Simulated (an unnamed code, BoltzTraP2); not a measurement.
# Band extrema and thermoelectric coefficients of NaTlF2 (invented, CuAu-ordered zincblende type), part 2 of 4

Aim: where do the bands of NaTlF2 (invented, CuAu-ordered zincblende type) have their extrema, how heavy are electrons and holes, and what Seebeck coefficient follows?

unnamed code; DFT LDA, scalar-relativistic, plane waves, PAW.

So far, gap on the ground-state mesh (eV): step 2 (a first look on a coarse mesh) 1.58; step 3 (relaxing cell and atoms, k-mesh 6×6×4) 2.32.

### 4. Relaxation

Band edges move by tens of meV for each per cent of volume, so cell and ions are relaxed before anything is read from the bands.

input.yaml reads:

```yaml
crystal:
  lattice:
    - [3.7663169397, 0.0, 0.0]
    - [0.0, 3.7663169397, 0.0]
    - [0.0, 0.0, 5.5121989319]
  atoms:
    - { symbol: Na, position: [0.0, 0.0, 0.0] }
    - { symbol: Tl, position: [0.5, 0.5, 0.5] }
    - { symbol: F, position: [0.0, 0.5, 0.1980627473] }
    - { symbol: F, position: [0.5, 0.0, 0.8019372527] }
kpoints:
  mp_grid: { grid: [8, 8, 6] }
hamiltonian:
  xc: lda
scf:
  occupations: { method: gaussian, width: 0.02 }
output:
  forces: true
  stress: true
  eigenvalues: true
  write_density: true
  write_potential: true
  elf: true
  volumetric_format: npy
relax:
  adjacent_minimum: "off"
  f_tol: 0.005
  max_steps: 80
  cell: { stress_tol: 0.05 }
```

The run is started by

```console
$ dft run input.yaml --threads 2 --pin off --max-ram 5120MiB --backend cpu --events-out ev --progress --plain --runs-dir out
```

Numbers of over 12 decimals in the logs are rounded to 6 here.

Log:

```text
[...]
Crystal: 4 atoms, lattice volume = 78.191 Å³
Basis set: ecut = 420 eV, 1507 PW (Γ)
Bands: 22, of which v1, the nominal top of the filled ones, is band 18 counted from 1 (17 counted from 0)
Symmetry: 8 space group operations
[...]
k-points: 60 of 384 (time reversal used)
[...]
SCF iter   1: F=—  HF=-14203.369540 eV  |F-HF|=—  |Δ(HF+E_count)|=         —  Δρ=1.67e-2  dr2=1.63e-1  ethr=1.77e-3  ⟨swp⟩=6.2  Hψ=5951  notcnv=0
[...]
SCF iter   7: F=-14203.322357 eV  HF=-14203.322357 eV  |F-HF|=4.41e-9  |Δ(HF+E_count)|=   3.04e-7  Δρ=4.08e-6  dr2=1.07e-8  ethr=2.78e-10  ⟨swp⟩=8.6  Hψ=8737  notcnv=0
SCF 1 converged in 7 iterations: F = -14203.322357 eV  dr2 = 1.07e-8
[...]
relax step   1: F+E_penalty+E_count = -14203.32235652 eV  Δ(F+E_penalty+E_count) = +0.000e0 eV  max|allowed force component| = 4.535e-3 eV/Å  Δτ_max = 0.0000 Å  P = -0.070 GPa  Ω = 78.191 Å³  (7 SCF iters, dr2 threshold 1.00e-7 eV, accepted)
Crystal: 4 atoms, lattice volume = 78.126 Å³
[...]
SCF iter   5: F=-14203.322800 eV  HF=-14203.322800 eV  |F-HF|=1.66e-10  |Δ(HF+E_count)|=   1.75e-9  Δρ=2.37e-6  dr2=4.94e-9  ethr=1.39e-10  ⟨swp⟩=7.0  Hψ=7258  notcnv=0
SCF 2 converged in 5 iterations: F = -14203.322800 eV  dr2 = 4.94e-9
relax step   2: F+E_penalty+E_count = -14203.32279962 eV  Δ(F+E_penalty+E_count) = -4.431e-4 eV  max|allowed force component| = 2.306e-3 eV/Å  Δτ_max = 0.0005 Å  P = -0.043 GPa  Ω = 78.126 Å³  energy of the carried Pulay correction = +1.848e-4 eV  (5 SCF iters, dr2 threshold 5.01e-8 eV, accepted)
Crystal: 4 atoms, lattice volume = 77.904 Å³
Basis set: ecut = 420 eV, 1539 PW (Γ)
[...]
SCF iter   6: F=-14203.324150 eV  HF=-14203.324150 eV  |F-HF|=7.79e-10  |Δ(HF+E_count)|=   4.29e-8  Δρ=3.04e-6  dr2=5.54e-9  ethr=7.59e-11  ⟨swp⟩=7.8  Hψ=8083  notcnv=0
SCF 3 converged in 6 iterations: F = -14203.324150 eV  dr2 = 5.54e-9
relax step   3: F+E_penalty+E_count = -14203.32414959 eV  Δ(F+E_penalty+E_count) = -1.350e-3 eV  max|allowed force component| = 4.547e-3 eV/Å  Δτ_max = 0.0051 Å  P = +0.017 GPa  Ω = 77.904 Å³  energy of the carried Pulay correction = +8.296e-4 eV  (6 SCF iters, dr2 threshold 2.73e-8 eV, accepted)
[...]
relax step   4: F+E_penalty+E_count = -14203.32393291 eV  Δ(F+E_penalty+E_count) = +2.167e-4 eV  max|allowed force component| = 4.562e-3 eV/Å  Δτ_max = 0.0000 Å  P = +0.011 GPa  Ω = 77.904 Å³  stress off target by 1.13e-1 GPa  SCF on the basis re-selected at this cell (its energy is not comparable with the rows above)  (6 SCF iters)
[...]
relax step   5: F+E_penalty+E_count = -14203.32476791 eV  Δ(F+E_penalty+E_count) = -8.350e-4 eV  max|allowed force component| = 1.018e-3 eV/Å  Δτ_max = 0.0064 Å  P = +0.024 GPa  Ω = 77.786 Å³  energy of the carried Pulay correction = +3.581e-4 eV  (6 SCF iters, dr2 threshold 3.19e-8 eV, accepted)
[...]
relax step   6: F+E_penalty+E_count = -14203.32482911 eV  Δ(F+E_penalty+E_count) = -6.120e-5 eV  max|allowed force component| = 1.042e-3 eV/Å  Δτ_max = 0.0000 Å  P = +0.024 GPa  Ω = 77.786 Å³  stress off target by 9.69e-2 GPa  SCF on the basis re-selected at this cell (its energy is not comparable with the rows above)  (5 SCF iters)
[...]
relax step   7: F+E_penalty+E_count = -14203.32508666 eV  Δ(F+E_penalty+E_count) = -2.576e-4 eV  max|allowed force component| = 2.781e-3 eV/Å  Δτ_max = 0.0027 Å  P = -0.012 GPa  Ω = 77.770 Å³  energy of the carried Pulay correction = +7.369e-5 eV  (5 SCF iters, dr2 threshold 2.35e-8 eV, accepted)
[...]
SCF iter   5: F=-14203.325152 eV  HF=-14203.325152 eV  |F-HF|=7.64e-11  |Δ(HF+E_count)|=   1.21e-9  Δρ=3.81e-7  dr2=2.11e-11  ethr=1.00e-12  ⟨swp⟩=4.7  Hψ=6398  notcnv=0
SCF 8 converged in 5 iterations: F = -14203.325152 eV  dr2 = 2.11e-11
relax step   8: F+E_penalty+E_count = -14203.32515159 eV  Δ(F+E_penalty+E_count) = -6.493e-5 eV  max|allowed force component| = 2.829e-3 eV/Å  Δτ_max = 0.0000 Å  P = -0.010 GPa  Ω = 77.770 Å³  stress off target by 2.88e-2 GPa  SCF on the basis re-selected at this cell (its energy is not comparable with the rows above)  (5 SCF iters)
[...]
SCF converged after 5 iterations
Free energy (F): -14203.325152 eV
[...]
Internal energy: -14203.325152 eV  (E = F + TS)
E sigma→0 (E₀):  -14203.325152 eV
Fermi energy:    4.496084 eV
[...]
--- Forces (eV/Å), atoms counted from 1 ---
  atom   1  Na    -0.00000000     0.00000000     0.00000000
  atom   2  Tl     0.00000000    -0.00000000    -0.00000000
  atom   3  F     -0.00000000     0.00000000     0.00282946
  atom   4  F     -0.00000000     0.00000000    -0.00282946
  max |Σ_I F_I| component: 8.46e-17 eV/Å
--- Stress (GPa, compression-positive) ---
       -0.028817       0.000000       0.000000
        0.000000      -0.028817       0.000000
        0.000000       0.000000       0.026464
  P = ⅓ Tr σ = -0.0104 GPa (-0.104 kbar)
--- Band table (eV; the first three rows and the last of 60) ---
  k-point 0: bands = [... 14 lower, 0.3151, 0.6508, 0.6508, 1.2036, 7.3313, 9.5918, 11.2609, 11.2609]
  k-point 1: bands = [... 14 lower, 0.2813, 0.6306, 0.6306, 1.4198, 6.8755, 10.1585, 11.2502, 11.2502]
  k-point 2: bands = [... 14 lower, 0.3337, 0.5799, 0.5799, 1.8126, 6.1799, 11.2022, 11.2287, 11.2287]
  k-point 59: bands = [... 14 lower, 0.0736, 0.0736, 0.2820, 3.3999, 7.0023, 7.0023, 10.6461, 10.8008]
--- Relaxed structure (5 steps of the walk, 5 accepted, 3 SCFs on fresh bases) ---
[...]
cell:  # Å, volume = 77.7696 Å³
    - [3.688251, 0, -1.0384442576458638e-17]
    - [0, 3.688251, 0]
    - [-1.5198166854989014e-17, 0, 5.717009]
  atoms:
    - { symbol: Na, position: [0, 0, 0] }
    - { symbol: Tl, position: [0.5, 0.5, 0.5] }
    - { symbol: F, position: [-1.0783479130659549e-19, 0.5, 0.200717] }
    - { symbol: F, position: [0.5, 0, 0.799283] }
```

Elapsed: 35 s, on 2 threads of Arm Neoverse V2, shared host; peak memory 0.41 GiB.

Relaxation path:

```
step  energy less that of the first step (eV)  largest force component (eV/Å)  pressure (GPa)  volume (Å³)
   1                                   0.0000                          0.0045           -0.07        78.19
   2                                  -0.0004                          0.0023           -0.04        78.13
   3                                  -0.0018                          0.0045            0.02        77.90
  4*                                  -0.0016                          0.0046            0.01        77.90
   5                                  -0.0024                          0.0010            0.02        77.79
  6*                                  -0.0025                          0.0010            0.02        77.79
   7                                  -0.0027                          0.0028           -0.01        77.77
  8*                                  -0.0028                          0.0028           -0.01        77.77
```

Relaxation steps marked * repeat the geometry before them on a plane-wave basis chosen anew for their cell, so energy and pressure can jump there.

The run keeps the 8 symmetry operations that it works with, so distortions that break them were not tested.

| conventional cell, symmetrised | before | after | change |
| --- | --- | --- | --- |
| a (Å) | 3.766 | 3.688 | -2.1 % |
| b (Å) | 3.766 | 3.688 | -2.1 % |
| c (Å) | 5.512 | 5.717 | +3.7 % |
| volume (Å³/atom) | 19.55 | 19.44 | -0.5 % |

The atoms that moved most (Å, as changes of fractional coordinates times the final cell):

| atom | dx | dy | dz | length |
| --- | --- | --- | --- | --- |
| F3 | 0.000 | 0.000 | 0.015 | 0.015 |
| F4 | 0.000 | 0.000 | -0.015 | 0.015 |

The relaxed structure:

```xyz
4
Lattice="3.6883 0.0000 0.0000 0.0000 3.6883 0.0000 0.0000 0.0000 5.7170" Properties=species:S:1:pos:R:3 pbc="T T T"
Na    0.0000    0.0000    0.0000
Tl    1.8441    1.8441    2.8585
F     0.0000    1.8441    1.1475
F     1.8441    0.0000    4.5695
```

Numbers from this step:

| Property | Result |
| --- | --- |
| free energy | -14203.3252 eV |
| pressure | -0.01039 GPa |
| energy per atom | -3550.8313 eV |
| volume per atom | 19.44 Å³ |
| gap on the ground-state mesh | 2.192 eV |
| direct gap on the ground-state mesh | 3.007 eV |

Valence density in the ac plane at fractional y = 0.500, with atoms of Tl and F within 0.2 Å of it. It is the smooth field of the valence electrons, not physical close to the nuclei.

Values in e/Å³, 21 rows by 14 columns, each cell a mean:
```
 0  0  0  0  0  0  0  0  0  0  0  0  0  0
 0  0  0  0  0  0  0  0  0  0  0  0  0  0
 0  0  0  0  0  0  0  0  0  0  0  0  0  0
 0  0  0  0  0  0  0  0  0  0  0  0  0  0
 0  0  0  0  0  0  0  0  0  0  0  0  0  0
 0  0  0  0  0  0  0  0  0  0  0  0  0  0
 0  0  0  0  0  0  1  1  1  0  0  0  0  0
 0  0  0  0  1  1  2  2  2  1  0  0  0  0
 0  0  0  0  1  2  4  5  4  2  1  0  0  0
 0  0  0  1  2  4  6  7  5  3  1  0  0  0
 0  0  0  1  2  4  7  8  6  3  1  0  0  0
 0  0  0  1  1  3  5  5  4  2  1  0  0  0
 0  0  0  0  1  1  2  3  2  1  1  0  0  0
 1  1  0  0  0  1  1  1  1  0  0  0  0  1
 3  2  1  0  0  0  0  0  0  0  0  0  1  2
 9  6  2  0  0  0  0  0  0  0  0  1  3  7
12  8  3  1  0  0  0  0  0  0  0  1  4  9
 8  5  2  0  0  0  0  0  0  0  0  1  3  6
 3  2  1  0  0  0  0  0  0  0  0  0  1  2
 1  0  0  0  0  0  0  0  0  0  0  0  0  0
 0  0  0  0  0  0  0  0  0  0  0  0  0  0
```
Columns run along a (3.7 Å), rows up along c (5.7 Å). Atoms in or near the plane, at fractional coordinates: Tl at (0.50, 0.50), F at (0.00, 0.20).

Electrostatic potential energy in the ac plane at fractional y = 0.500, with atoms of Tl and F within 0.2 Å of it. With pseudopotentials it is smooth inside the atoms' cores, unlike the true potential.

Ten even steps from '0' (-41 eV) to '9' (9 eV), each cell a mean:
```
99999999999999
99999999999999
99999999999999
99999999999999
99999999999999
99999888899999
99998766678999
99986421257899
99874000014899
99862000003789
99862000003789
99873000014899
99986200136899
89998755578999
35899888889974
01599999999841
00499999999830
01599999999941
46999999999985
99999999999999
99999999999999
```
Columns run along a (3.7 Å; values clipped at the 3rd and 97th percentile), rows up along c (5.7 Å). Atoms in or near the plane, at fractional coordinates: Tl at (0.50, 0.50), F at (0.00, 0.20).

ELF in the ac plane at fractional y = 0.500, with atoms of Tl and F within 0.2 Å of it. It is the smooth field of the valence electrons, not physical close to the nuclei.

Values, 21 rows by 14 columns, each cell a mean:
```
0.18 0.15 0.08 0.03 0.01 0.01 0.01 0.01 0.01 0.01 0.01 0.04 0.10 0.16
0.04 0.03 0.02 0.01 0.01 0.01 0.01 0.01 0.01 0.01 0.01 0.01 0.02 0.04
0.01 0.01 0.01 0.01 0.01 0.01 0.02 0.02 0.02 0.01 0.01 0.01 0.01 0.01
0.01 0.01 0.01 0.03 0.03 0.04 0.05 0.05 0.05 0.04 0.03 0.02 0.01 0.01
0.01 0.02 0.05 0.09 0.11 0.13 0.14 0.14 0.14 0.12 0.11 0.07 0.04 0.02
0.03 0.06 0.15 0.24 0.28 0.30 0.30 0.31 0.30 0.30 0.28 0.22 0.12 0.05
0.05 0.11 0.26 0.37 0.39 0.41 0.41 0.41 0.41 0.40 0.39 0.35 0.22 0.09
0.06 0.15 0.33 0.42 0.45 0.45 0.40 0.37 0.41 0.45 0.44 0.40 0.29 0.12
0.07 0.18 0.35 0.43 0.45 0.32 0.14 0.10 0.18 0.37 0.46 0.41 0.32 0.14
0.07 0.17 0.33 0.42 0.40 0.18 0.02 0.01 0.05 0.24 0.43 0.40 0.29 0.13
0.06 0.13 0.26 0.39 0.38 0.15 0.02 0.01 0.04 0.22 0.40 0.35 0.23 0.10
0.08 0.09 0.16 0.31 0.38 0.27 0.10 0.06 0.14 0.31 0.38 0.26 0.14 0.09
0.25 0.18 0.12 0.19 0.33 0.38 0.32 0.29 0.34 0.38 0.30 0.15 0.12 0.20
0.67 0.56 0.32 0.13 0.18 0.33 0.41 0.43 0.40 0.29 0.16 0.16 0.38 0.60
0.79 0.78 0.64 0.27 0.12 0.19 0.31 0.34 0.28 0.16 0.13 0.39 0.69 0.79
0.66 0.76 0.78 0.52 0.19 0.10 0.16 0.19 0.14 0.10 0.23 0.64 0.79 0.73
0.52 0.69 0.80 0.65 0.31 0.08 0.05 0.06 0.06 0.12 0.38 0.73 0.79 0.65
0.69 0.77 0.79 0.64 0.35 0.10 0.03 0.02 0.04 0.14 0.42 0.71 0.80 0.75
0.80 0.79 0.73 0.54 0.29 0.08 0.02 0.01 0.03 0.12 0.35 0.62 0.75 0.80
0.71 0.67 0.56 0.36 0.17 0.04 0.01 0.01 0.01 0.06 0.20 0.43 0.60 0.68
0.49 0.44 0.33 0.16 0.06 0.02 0.01 0.00 0.01 0.02 0.08 0.22 0.36 0.46
```
Columns run along a (3.7 Å), rows up along c (5.7 Å). Atoms in or near the plane, at fractional coordinates: Tl at (0.50, 0.50), F at (0.00, 0.20).

### 5. Tight relaxation

The runs that follow take small differences, which need a base closer to rest than an ordinary relaxation gives.

input.yaml reads:

```yaml
crystal:
  lattice:
    - [3.6882508104, 0.0, 0.0]
    - [0.0, 3.6882508104, 0.0]
    - [0.0, 0.0, 5.7170091908]
  atoms:
    - { symbol: Na, position: [0.0, 0.0, 0.0] }
    - { symbol: Tl, position: [0.5, 0.5, 0.5] }
    - { symbol: F, position: [0.0, 0.5, 0.2007173568] }
    - { symbol: F, position: [0.5, 0.0, 0.7992826432] }
kpoints:
  mp_grid: { grid: [8, 8, 6] }
hamiltonian:
  xc: lda
scf:
  occupations: { method: fixed }
output:
  forces: true
  stress: true
  eigenvalues: true
relax:
  adjacent_minimum: "off"
  f_tol: 0.001
  max_steps: 60
  cell: { stress_tol: 0.01 }
```

Log:

```text
[...]
Crystal: 4 atoms, lattice volume = 77.770 Å³
Basis set: ecut = 420 eV, 1531 PW (Γ)
Bands: 22, of which v1, the nominal top of the filled ones, is band 18 counted from 1 (17 counted from 0)
Symmetry: 8 space group operations
[...]
k-points: 60 of 384 (time reversal used)
[...]
--- Relaxed structure (5 steps of the walk, 5 accepted, 3 SCFs on fresh bases) ---
[...]
cell:  # Å, volume = 77.6629 Å³
    - [3.672201, 0.0, 0]
    - [0.0, 3.672201, 0.0]
    - [0, 0.0, 5.759180]
  atoms:
    - { symbol: Na, position: [0, 0.0, 0] }
    - { symbol: Tl, position: [0.500000, 0.500000, 0.500000] }
    - { symbol: F, position: [0, 0.500000, 0.201350] }
    - { symbol: F, position: [0.500000, 0.0, 0.798650] }
[key lines of the parts left out:]
SCF converged after 6 iterations
Free energy (F): -14203.325178 eV
Fermi energy:    3.418788 eV
P = ⅓ Tr σ = -0.0018 GPa (-0.018 kbar)
```

The job ended after 32 s (2 threads; peak memory 0.41 GiB).

The steps of the relaxation:

| step | energy less that of the first step (eV) | largest force component (eV/Å) | pressure (GPa) | volume (Å³) |
| --- | --- | --- | --- | --- |
| 1 | 0.0000 | 0.0028 | -0.01 | 77.77 |
| 2 | -0.0001 | 0.0009 | 0.00 | 77.75 |
| 3 | -0.0003 | 0.0003 | 0.01 | 77.70 |
| 4* | -0.0001 | 0.0003 | 0.00 | 77.70 |
| 5 | -0.0002 | 0.0002 | 0.00 | 77.68 |
| 6* | -0.0001 | 0.0001 | 0.00 | 77.68 |
| 7 | -0.0002 | 0.0002 | 0.00 | 77.66 |
| 8* | 0.0000 | 0.0002 | 0.00 | 77.66 |

Relaxation steps marked * repeat the geometry before them on a plane-wave basis chosen anew for their cell, so energy and pressure can jump there.

Forces are held to the 8 operations that the run works with; a distortion that breaks them can't arise in this run.

```
conventional cell, symmetrised  before  after  change
                         a (Å)   3.688  3.672  -0.4 %
                         b (Å)   3.688  3.672  -0.4 %
                         c (Å)   5.717  5.759  +0.7 %
              volume (Å³/atom)   19.44  19.42  -0.1 %
```

The relaxed structure:

```xyz
4
Lattice="3.6722 0.0000 0.0000 0.0000 3.6722 0.0000 0.0000 0.0000 5.7592" Properties=species:S:1:pos:R:3 pbc="T T T"
Na    0.0000    0.0000    0.0000
Tl    1.8361    1.8361    2.8796
F     0.0000    1.8361    1.1596
F     1.8361    0.0000    4.5996
```

This step gave:

```yaml
pressure: -0.001795 GPa
volume_per_atom: 19.42 Å³
gap_on_the_ground_state_mesh: 2.164 eV
direct_gap_on_the_ground_state_mesh: 2.987 eV
```

[end of part 2 of 4]

[Launcher and loader lines and one remark on files are left out of these logs.]

[Logs are printed without paths, hosts, clocks, repeated set-up lines and the standing remarks that a program may print on its own settings, such as how far it seeks lower states.]

[Hosts, paths, dates, database ids (printed as entryN), source tags and the programs' standing remarks are cut or masked in the printed files.]
